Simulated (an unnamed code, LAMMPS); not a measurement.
# Gaps and forces of glassy CaAl2SiO6 (130 atoms) up the ladder of functionals, part 2 of 3

Wanted: a ladder of functionals for glassy CaAl2SiO6 (130 atoms) at one geometry.

unnamed code; Kohn-Sham DFT, PBE, PAW (set soft_2), plane waves.

The cell: 26 Al, 13 Ca, 78 O and 13 Si. The quench rate of 20 K/ps is orders of magnitude faster than experiment. The network of bonds at the start is that of the classical potential that made the cell. Only the Γ point is sampled, in a cell whose shortest periodic width is 12 Å.

So far. Step 3 (Plane-wave single point): The r.m.s. force component of 1.1 eV/Å and the pressure of 6.9 GPa set the scale for the differences below.

### Step 4. Functional HSE06

HSE06 mixes in a quarter of exact exchange at short range, which counters self-interaction, at a higher cost.

This step: Kohn-Sham DFT, HSE06, PAW (set soft_2), plane waves (unnamed code).

Contents of input.yaml:

```yaml
crystal:
  lattice:
    - [11.7561, 0.0, 0.0]
    - [0.0, 11.7561, 0.0]
    - [0.0, 0.0, 11.7561]
  atoms:
    [... the 130 atom lines of step 3 ...]
kpoints:
  mp_grid: { grid: [1, 1, 1] }
hamiltonian:
  xc: hse06
scf:
  occupations: { method: fixed }
output:
  forces: true
  stress: true
  populations: true
  dos:
    method: { smearing: { sigma: 0.08 } }
    de: 0.1
    projected: { site_lists: { Al: [Al], Ca: [Ca], O: [O], Si: [Si] } }
  eigenvalues: true
```

Started as:

```console
$ dft run input.yaml --threads 5 --pin off --max-ram 76800MiB --backend cuda --events-out ev --progress --plain --runs-dir out
```

The program printed:

```text
Warning: output.stress: scf.convergence.dr2_threshold = 1e-7 eV (the SCF's general default) is looser than the 1.6e-9 eV advised for a printed stress (1e-10 eV for each atom of the cell: 130, of which 16 are counted). What an SCF threshold leaves in a stress goes as its square root, and in the free energy as the threshold itself, and one threshold admits the most on a small cell: [...]
Warning: output.stress: scf.exx.energy_threshold = 1e-6 eV is looser than the 1.6e-7 eV advised for a stress under a hybrid functional (1e-8 eV for each atom of the cell: 130, of which 16 are counted). Every SCF of the exchange loop can meet its threshold on dr2 while the loop round them stops early: [...]
exact exchange: scf.exx.singularity resolves to wigner_seitz, which cuts the screened interaction at the faces of the exchange supercell's Wigner-Seitz cell, so that each pair interacts once, at the shortest of its separations (the periodic images that this leaves out come, [...]
[...]
davidson cushion auto → on  (no smearing: the cushion is to keep the highest requested band from converging to the state above it; pin scf.eigensolver.cushion to override)
[...]
GPU FFT provider: cuFFT
GPU libraries: cuBLAS 13.8.2, cuFFT 12.4.0, cuSOLVER 12.3.4
Crystal: 130 atoms, lattice volume = 1624.762 Å³
Basis set: ecut = 420 eV, 31559 PW (Γ), exchange–correlation on 160×160×160 points (8 copies of the dense FFT grid, shifted against one another)
Bands: 494, of which v1, the nominal top of the filled ones, is band 364 counted from 1 (363 counted from 0)
Symmetry: 1 space group operations
[...]
k-points: 1
[...]
GPU buffer pool allocated for 512000 grid points (all kernels)
[...]
SCF iter   1: F=—  HF=-90290.732491 eV  |F-HF|=—  |Δ(HF+E_count)|=         —  Δρ=2.19e-3  dr2=9.57e-2  ethr=1.77e-3  ⟨swp⟩=11.0  Hψ=3752  notcnv=0  reapply=1
[...]
SCF iter   4: F=-90290.755001 eV  HF=-90290.754954 eV  |F-HF|=4.68e-5  |Δ(HF+E_count)|=   4.24e-3  Δρ=2.75e-4  dr2=8.36e-4  ethr=4.26e-7  ⟨swp⟩=4.0  Hψ=1451  notcnv=0
SCF 1 stopped early in 4 iterations: F = -90290.755001 eV  dr2 = 8.36e-4
[...]
GPU FFT provider: cuFFT
GPU libraries: cuBLAS 13.8.2, cuFFT 12.4.0, cuSOLVER 12.3.4
[...]
GPU buffer pool allocated for 512000 grid points (all kernels)
[...]
Exchange kernel: α = 0.2500, screened, ω = 0.2079 Å⁻¹, Wigner–Seitz truncation, v(0) = 972.5801 eV·Å³, q-mesh 1×1×1, nearest image of the exchange supercell L = 11.76 Å, pair-density grid 60×60×60, without the augmentation charges, whose exchange is taken in its separable form (sized by the pseudopotential files, [...]
Frozen-core exchange: fock
SCF iter   1: F=—  HF=-90311.767860 eV  |F-HF|=—  |Δ(HF+E_count)|=         —  Δρ=7.09e-3  dr2=9.12e-1  ethr=1.15e-6  ⟨swp⟩=10.0  Hψ=3498  notcnv=0  reapply=1
[...]
SCF iter   6: F=—  HF=-90311.674573 eV  |F-HF|=—  |Δ(HF+E_count)|=   8.99e-4  Δρ=2.60e-4  dr2=1.14e-3  ethr=3.91e-7  ⟨swp⟩=4.0  Hψ=1428  notcnv=0
SCF iter   7: F=-90311.674262 eV  HF=-90311.674282 eV  |F-HF|=1.95e-5  |Δ(HF+E_count)|=   2.91e-4  Δρ=4.30e-5  dr2=2.96e-5  ethr=1.43e-7  ⟨swp⟩=4.0  Hψ=1198  notcnv=0
SCF 2 stopped early in 7 iterations: F = -90311.674262 eV  dr2 = 2.96e-5
  Residual-converged pass: ⟨swp⟩=4.0  Hψ=1561  notcnv=0  max |occ|·‖R‖ = 4.8e-6 eV (tolerance 6.7e-6 eV)  dr2=2.88e-5  dr2_onsite=1.58e-6  max |Δocc| = 0.0e0
[...]
hybrid outer 1: dexx = +2.717e-1 eV, tail = 3.29e-4 eV
GPU FFT provider: cuFFT
GPU libraries: cuBLAS 13.8.2, cuFFT 12.4.0, cuSOLVER 12.3.4
GPU buffer pool allocated for 512000 grid points (all kernels)
[...]
Frozen-core exchange: fock
SCF iter   1: F=—  HF=-90311.670520 eV  |F-HF|=—  |Δ(HF+E_count)|=         —  Δρ=3.81e-5  dr2=1.50e-5  ethr=2.26e-7  ⟨swp⟩=5.0  Hψ=1385  notcnv=0
[...]
SCF iter   5: F=-90311.670523 eV  HF=-90311.670523 eV  |F-HF|=2.55e-9  |Δ(HF+E_count)|=   8.44e-9  Δρ=9.41e-7  dr2=1.16e-8  ethr=1.09e-11 (applied; sched 4.44e-12)  ⟨swp⟩=3.0  Hψ=1278  notcnv=0
SCF 3 converged in 5 iterations: F = -90311.670523 eV  dr2 = 1.16e-8
[...]
hybrid outer 2: dexx = +5.181e-6 eV, tail = 7.47e-8 eV, Δε = 2.49e-3 eV (about 3.92e-5 eV left of the loop's levels), ΔF = 5.78e-3 eV/Å (tail 4.24e-4)
hybrid SCF converged: 2 outer / 12 inner (+4 warm-up), last move |dexx| = 5.18e-6 eV, tail = 7.47e-8 eV
Stability not checked: this state was not tested for a lower state beside it, because the functional holds exact exchange (a hybrid, or Hartree-Fock), whose exchange loop this test does not read (fock_operator; see scf.lower_state_search)
Free energy (F): -90311.670523 eV
Frozen-core exchange: fock
[...]
Internal energy: -90311.670523 eV  (E = F + TS)
E sigma→0 (E₀):  -90311.670523 eV
Fermi energy:    4.179416 eV
[...]
Σ components = -90311.670523   (vs F -90311.670523, Δ=0.00e0)
--- Forces (eV/Å), atoms counted from 1 ---
  atom   1  Al     1.40094460    -0.71853434    -1.19164331
  atom   2  Al    -0.84027933     0.36681853     0.64802398
  atom   3  Al    -1.43194434     0.51558847    -0.08699453
  atom   4  Al    -0.28769813     2.98794187     0.41772400
[...]
atom 130  Si     0.41749590    -2.70814653     0.23288407
  max |Σ_I F_I| component: 2.95e-4 eV/Å
--- Stress (GPa, compression-positive) ---
        0.057903      -0.663782      -0.793197
       -0.663785       2.986669       1.262761
       -0.793206       1.262762       4.029139
  P = ⅓ Tr σ = 2.3579 GPa (23.579 kbar)
--- Band table (eV) ---
[...]
--- Löwdin populations: 130 sites ---
  site symbol       q [e]
     0     Al      1.6681
     1     Al      1.6184
     2     Al      1.6762
[...]
129     Si      2.2971
  spilling = 0.011531 (of n_electrons = 728.000000)
```

Wall time 68 s (1 × NVIDIA H100 80GB HBM3 with 5 threads of AMD EPYC 7R13 (Zen 3), shared host); peak memory 5.1 GiB; 3.1 min of CPU time.

That memory is the host's; the program planned up to 5.6 GiB on the GPU.

The program notes that the exchange threshold is loose for the stress and the SCF threshold is loose for the stress.

Forces differ from the reference by 152 meV/Å r.m.s., 14 % of their size; the pressure by -4.5 GPa and the gap by +1.6 eV. It took 68 s and 16 cycles; the reference's time can't be set against it, since the two runs asked for unlike analyses.

Numbers from this run:

- free energy: -90311.6705 eV
- free energy per atom: -694.7052 eV/atom
- SCF cycles: 16
- pressure: 2.358 GPa
- r.m.s. force component: 1.045 eV/Å
- longest force: 4.217 eV/Å
- Fermi energy: 4.179 eV
- gap (highest filled to lowest empty level): 4.974 eV
- spilling of the projection: 0.01153

Length of the force by element:

| element | coordination | atoms | mean length of the force (eV/Å) | spread | least | most |
| --- | --- | --- | --- | --- | --- | --- |
| Al | all | 26 | 1.89 | 0.715 | 0.680 | 3.38 |
| Ca | all | 13 | 0.677 | 0.358 | 0.0946 | 1.48 |
| O | all | 78 | 1.54 | 0.779 | 0.108 | 3.97 |
| Si | all | 13 | 2.36 | 0.782 | 1.31 | 4.22 |

Löwdin charges by element (they lack the spilled electrons, 0.065 e an atom on average):

| element | coordination | atoms | mean charge (e) | spread | least | most |
| --- | --- | --- | --- | --- | --- | --- |
| Al | all | 26 | 1.34 | 0.0502 | 1.22 | 1.46 |
| Ca | all | 13 | 1.81 | 0.0231 | 1.76 | 1.85 |
| O | all | 78 | -0.934 | 0.0715 | -1.17 | -0.815 |
| Si | all | 13 | 1.76 | 0.0384 | 1.68 | 1.82 |

Density of states as counts of states in windows of 1 eV (from the Fermi level), total and the larger projections:

| from (eV) | to (eV) | total | O p |
| --- | --- | --- | --- |
| -14 | -11 | 0.0 | 0.0 |
| -11 | -10 | 2.0 | 1.4 |
| -10 | -9 | 4.0 | 2.8 |
| -9 | -8 | 9.4 | 6.8 |
| -8 | -7 | 19.2 | 14.3 |
| -7 | -6 | 34.4 | 26.7 |
| -6 | -5 | 45.5 | 36.4 |
| -5 | -4 | 66.8 | 56.0 |
| -4 | -3 | 74.2 | 66.1 |
| -3 | -2 | 87.3 | 81.1 |
| -2 | -1 | 85.3 | 81.0 |
| -1 | 0 | 38.1 | 36.5 |
| 0 | 1 | 1.9 | 1.8 |
| 1 | 4 | 0.0 | 0.0 |
| 4 | 5 | 0.9 | 0.0 |

The curve was stored every 0.10 eV, coarse against its broadening of 0.08 eV, so these counts are rough.

With fixed occupations the program's Fermi level is the highest filled level; weight inside the gap is the broadening of levels at its edges.

Between -26 and -14 eV lie 234 more states.

The levels nearest the highest filled one (over half full), pooled over k-points and spins:

| level less the highest filled one (eV) | occupation |
| --- | --- |
| -0.431 | 2 |
| -0.347 | 2 |
| -0.274 | 2 |
| -0.172 | 2 |
| -0.0728 | 2 |
| 0 | 2 |
| 4.97 | 0 |
| 5.95 | 0 |
| 6.11 | 0 |
| 6.37 | 0 |
| 6.51 | 0 |
| 6.57 | 0 |

### Step 5. Functional r2SCAN (500 eV)

The meta-GGA r2SCAN uses the kinetic energy density as well as the density and its gradient. Besides, the cutoff goes from 420 to 500 eV.

This step: Kohn-Sham DFT, r2SCAN, PAW (set soft_2), plane waves (unnamed code).

Changes to input.yaml since step 4:

```diff
@@ -10,3 +10,3 @@
 hamiltonian:
-  xc: hse06
+  xc: r2scan
 scf:
```

The program printed:

```text
[...]
GPU FFT provider: cuFFT
GPU libraries: cuBLAS 13.8.2, cuFFT 12.4.0, cuSOLVER 12.3.4
Crystal: 130 atoms, lattice volume = 1624.762 Å³
Basis set: ecut = 500 eV, 41347 PW (Γ), exchange–correlation on 360×360×360 points (64 copies of the dense FFT grid, shifted against one another)
Bands: 494, of which v1, the nominal top of the filled ones, is band 364 counted from 1 (363 counted from 0)
Symmetry: 1 space group operations
[...]
k-points: 1
[...]
GPU buffer pool allocated for 729000 grid points (all kernels)
[...]
SCF iter   1: F=—  HF=-90582.791719 eV  |F-HF|=—  |Δ(HF+E_count)|=         —  Δρ=8.16e-3  dr2=1.20e0  dr2_τ=8.83e0  ethr=1.77e-3  ⟨swp⟩=6.0  Hψ=1786  notcnv=0  defer=128
[...]
SCF iter   9: F=—  HF=-90586.909188 eV  |F-HF|=—  |Δ(HF+E_count)|=   2.11e-7  Δρ=3.22e-6  dr2=1.69e-7  dr2_τ=2.12e-8  ethr=1.68e-10  ⟨swp⟩=2.0  Hψ=652  notcnv=0  defer=128
SCF iter  10: F=-90586.909188 eV  HF=-90586.909188 eV  |F-HF|=8.96e-9  |Δ(HF+E_count)|=   6.66e-8  Δρ=1.89e-6  dr2=5.29e-8  dr2_τ=7.40e-9  ethr=1.37e-11  ⟨swp⟩=20.0  Hψ=3730  notcnv=0
SCF 1 converged in 10 iterations: F = -90586.909188 eV  dr2 = 5.29e-8
[...]
SCF converged after 10 iterations
Free energy (F): -90586.909188 eV
[...]
Internal energy: -90586.909188 eV  (E = F + TS)
E sigma→0 (E₀):  -90586.909188 eV
Fermi energy:    4.994722 eV
[...]
Σ components = -90586.909188   (vs F -90586.909188, Δ=0.00e0)
--- Forces (eV/Å), atoms counted from 1 ---
  atom   1  Al     1.41864868    -0.66386763    -1.18349828
  atom   2  Al    -0.83567173     0.37114547     0.67117690
  atom   3  Al    -1.39087952     0.49284280    -0.12730939
  atom   4  Al    -0.31301821     2.96757256     0.41154222
[...]
atom 130  Si     0.42943746    -2.63432947     0.15546628
  max |Σ_I F_I| component: 1.04e-4 eV/Å
--- Stress (GPa, compression-positive) ---
        0.071060      -0.686589      -0.800068
       -0.686579       2.993467       1.270721
       -0.800046       1.270719       4.010053
  P = ⅓ Tr σ = 2.3582 GPa (23.582 kbar)
--- Band table (eV) ---
[...]
--- Löwdin populations: 130 sites ---
  site symbol       q [e]
     0     Al      1.6721
     1     Al      1.6195
     2     Al      1.6755
[...]
129     Si      2.2909
  spilling = 0.011725 (of n_electrons = 728.000000)
```

It took 5.7 s on 1 × NVIDIA H100 80GB HBM3 with 5 threads; peak memory 1.5 GiB; 7.7 s of CPU time.

That memory is the host's; the program planned up to 5.8 GiB on the GPU.

Forces differ from the reference by 124 meV/Å r.m.s., 12 % of their size; the pressure by -4.5 GPa and the gap by +0.54 eV.

### Step 6. Functional LDA

LDA has no gradient correction and tends to overbind.

This step: Kohn-Sham DFT, LDA, PAW (set soft_2), plane waves (unnamed code).

Changes to input.yaml since step 5:

```diff
@@ -10,3 +10,3 @@
 hamiltonian:
-  xc: r2scan
+  xc: lda
 scf:
```

The program printed:

```text
[...]
GPU FFT provider: cuFFT
GPU libraries: cuBLAS 13.8.2, cuFFT 12.4.0, cuSOLVER 12.3.4
Crystal: 130 atoms, lattice volume = 1624.762 Å³
Basis set: ecut = 420 eV, 31559 PW (Γ)
Bands: 494, of which v1, the nominal top of the filled ones, is band 364 counted from 1 (363 counted from 0)
Symmetry: 1 space group operations
[...]
k-points: 1
[...]
GPU buffer pool allocated for 512000 grid points (all kernels)
[...]
SCF iter   1: F=—  HF=-87784.859581 eV  |F-HF|=—  |Δ(HF+E_count)|=         —  Δρ=1.42e-2  dr2=3.11e0  ethr=1.77e-3  ⟨swp⟩=6.0  Hψ=1757  notcnv=0  defer=128
[...]
SCF iter  10: F=—  HF=-87783.985517 eV  |F-HF|=—  |Δ(HF+E_count)|=   2.06e-7  Δρ=2.30e-6  dr2=1.36e-7  ethr=1.30e-10  ⟨swp⟩=2.0  Hψ=608  notcnv=0  defer=127
SCF iter  11: F=-87783.985517 eV  HF=-87783.985517 eV  |F-HF|=3.38e-8  |Δ(HF+E_count)|=   8.55e-8  Δρ=2.08e-6  dr2=6.26e-8  ethr=1.37e-11  ⟨swp⟩=20.0  Hψ=3733  notcnv=0
SCF 1 converged in 11 iterations: F = -87783.985517 eV  dr2 = 6.26e-8
[...]
SCF converged after 11 iterations
Free energy (F): -87783.985517 eV
[...]
Internal energy: -87783.985517 eV  (E = F + TS)
E sigma→0 (E₀):  -87783.985517 eV
Fermi energy:    4.974287 eV
[...]
Σ components = -87783.985517   (vs F -87783.985517, Δ=0.00e0)
--- Forces (eV/Å), atoms counted from 1 ---
  atom   1  Al     1.34522651    -0.66746821    -1.14692722
  atom   2  Al    -0.77629463     0.34157589     0.64082116
  atom   3  Al    -1.32480854     0.49207456    -0.13666228
  atom   4  Al    -0.30834691     2.85480227     0.39298107
[...]
atom 130  Si     0.44385329    -2.57633373     0.18114610
  max |Σ_I F_I| component: 1.73e-4 eV/Å
--- Stress (GPa, compression-positive) ---
       -3.381922      -0.565118      -0.691767
       -0.565118      -0.485861       1.193188
       -0.691767       1.193188       0.427123
  P = ⅓ Tr σ = -1.1469 GPa (-11.469 kbar)
--- Band table (eV) ---
[...]
--- Löwdin populations: 130 sites ---
  site symbol       q [e]
     0     Al      1.7781
     1     Al      1.7257
     2     Al      1.7775
[...]
129     Si      2.3964
  spilling = 0.012275 (of n_electrons = 728.000000)
```

The job ended after 5.9 s (1 × NVIDIA H100 80GB HBM3 with 5 threads; peak memory 1.2 GiB).

That memory is the host's; the program planned up to 4.9 GiB on the GPU.

Forces differ from the reference by 135 meV/Å r.m.s., 12 % of their size; the pressure by -8.0 GPa and the gap by -0.17 eV.

### Step 7. Functional PBE0

PBE0 mixes in a quarter of exact exchange at all ranges.

This step: Kohn-Sham DFT, PBE0, PAW (set soft_2), plane waves (unnamed code).

Changes to input.yaml since step 6:

```diff
@@ -10,3 +10,3 @@
 hamiltonian:
-  xc: lda
+  xc: pbe0
 scf:
```

The program printed:

```text
[...]
GPU FFT provider: cuFFT
GPU libraries: cuBLAS 13.8.2, cuFFT 12.4.0, cuSOLVER 12.3.4
Crystal: 130 atoms, lattice volume = 1624.762 Å³
Basis set: ecut = 420 eV, 31559 PW (Γ), exchange–correlation on 160×160×160 points (8 copies of the dense FFT grid, shifted against one another)
Bands: 494, of which v1, the nominal top of the filled ones, is band 364 counted from 1 (363 counted from 0)
Symmetry: 1 space group operations
[...]
k-points: 1
[...]
GPU buffer pool allocated for 512000 grid points (all kernels)
[...]
SCF iter   1: F=—  HF=-90290.797566 eV  |F-HF|=—  |Δ(HF+E_count)|=         —  Δρ=2.19e-3  dr2=9.57e-2  ethr=1.77e-3  ⟨swp⟩=11.0  Hψ=3752  notcnv=0  reapply=1
[...]
SCF iter   4: F=-90290.820092 eV  HF=-90290.820047 eV  |F-HF|=4.51e-5  |Δ(HF+E_count)|=   4.24e-3  Δρ=2.75e-4  dr2=8.38e-4  ethr=4.27e-7  ⟨swp⟩=4.0  Hψ=1450  notcnv=0
SCF 1 stopped early in 4 iterations: F = -90290.820092 eV  dr2 = 8.38e-4
[...]
GPU FFT provider: cuFFT
GPU libraries: cuBLAS 13.8.2, cuFFT 12.4.0, cuSOLVER 12.3.4
[...]
GPU buffer pool allocated for 512000 grid points (all kernels)
[...]
Exchange kernel: α = 0.2500, full range, Wigner–Seitz truncation, v(0) = 4736.6295 eV·Å³, q-mesh 1×1×1, nearest image of the exchange supercell L = 11.76 Å, pair-density grid 60×60×60, without the augmentation charges, whose exchange is taken in its separable form (sized by the pseudopotential files, [...]
Frozen-core exchange: fock
SCF iter   1: F=—  HF=-90328.509609 eV  |F-HF|=—  |Δ(HF+E_count)|=         —  Δρ=6.73e-3  dr2=8.31e-1  ethr=1.15e-6  ⟨swp⟩=10.0  Hψ=3574  notcnv=0  reapply=1
[...]
SCF iter   6: F=—  HF=-90328.528687 eV  |F-HF|=—  |Δ(HF+E_count)|=   9.39e-4  Δρ=2.04e-4  dr2=7.95e-4  ethr=3.28e-7  ⟨swp⟩=4.0  Hψ=1450  notcnv=0
SCF iter   7: F=-90328.528499 eV  HF=-90328.528504 eV  |F-HF|=5.32e-6  |Δ(HF+E_count)|=   1.83e-4  Δρ=3.37e-5  dr2=2.62e-5  ethr=8.60e-8  ⟨swp⟩=4.0  Hψ=1255  notcnv=0
SCF 2 stopped early in 7 iterations: F = -90328.528499 eV  dr2 = 2.62e-5
[...]
hybrid outer 1: dexx = +3.642e-1 eV, tail = 3.53e-4 eV
GPU FFT provider: cuFFT
GPU libraries: cuBLAS 13.8.2, cuFFT 12.4.0, cuSOLVER 12.3.4
GPU buffer pool allocated for 512000 grid points (all kernels)
[...]
Frozen-core exchange: fock
SCF iter   1: F=—  HF=-90328.525393 eV  |F-HF|=—  |Δ(HF+E_count)|=         —  Δρ=4.59e-5  dr2=2.57e-5  ethr=2.42e-7  ⟨swp⟩=6.0  Hψ=1403  notcnv=0
[...]
SCF iter   5: F=—  HF=-90328.525395 eV  |F-HF|=—  |Δ(HF+E_count)|=   1.24e-7  Δρ=1.66e-6  dr2=3.11e-8  ethr=5.28e-12 (applied; sched 4.75e-12)  ⟨swp⟩=13.0  Hψ=1809  notcnv=0
SCF iter   6: F=-90328.525395 eV  HF=-90328.525395 eV  |F-HF|=2.49e-9  |Δ(HF+E_count)|=   6.17e-9  Δρ=4.73e-7  dr2=3.09e-9  ethr=5.15e-12 (applied; sched 4.13e-12)  ⟨swp⟩=4.0  Hψ=1182  notcnv=0
SCF 3 converged in 6 iterations: F = -90328.525395 eV  dr2 = 3.09e-9
[...]
Free energy (F): -90328.525395 eV
Frozen-core exchange: fock
[...]
Internal energy: -90328.525395 eV  (E = F + TS)
E sigma→0 (E₀):  -90328.525395 eV
Fermi energy:    3.772265 eV
[...]
Σ components = -90328.525395   (vs F -90328.525395, Δ=0.00e0)
--- Forces (eV/Å), atoms counted from 1 ---
  atom   1  Al     1.39874992    -0.71869218    -1.18862308
  atom   2  Al    -0.83978634     0.36775218     0.63926509
  atom   3  Al    -1.43000315     0.50522612    -0.08690748
  atom   4  Al    -0.28853911     2.97992639     0.41464340
[...]
atom 130  Si     0.41292539    -2.70502477     0.23442581
  max |Σ_I F_I| component: 2.02e-4 eV/Å
--- Stress (GPa, compression-positive) ---
       -0.040733      -0.666732      -0.795937
       -0.666739       2.879432       1.263051
       -0.795951       1.263053       3.924288
  P = ⅓ Tr σ = 2.2543 GPa (22.543 kbar)
--- Band table (eV) ---
[...]
--- Löwdin populations: 130 sites ---
  site symbol       q [e]
     0     Al      1.6690
     1     Al      1.6190
     2     Al      1.6769
[...]
129     Si      2.2971
  spilling = 0.011514 (of n_electrons = 728.000000)
```

The job ended after 48 s (1 × NVIDIA H100 80GB HBM3 with 5 threads; peak memory 5.1 GiB; 2.8 min of CPU time).

That memory is the host's; the program planned up to 5.6 GiB on the GPU.

Forces differ from the reference by 154 meV/Å r.m.s., 14 % of their size; the pressure by -4.6 GPa and the gap by +2.3 eV. It took 48 s and 17 cycles; the reference's time can't be set against it, since the two runs asked for unlike analyses.

(Continued in part 3 of 3.)

[Logs are printed without paths, hosts, clocks, repeated set-up lines and the standing remarks that a program may print on its own settings, such as how far it seeks lower states.]

[Hosts, paths, dates, database ids (printed as entryN), source tags and the programs' standing remarks are cut or masked in the printed files.]
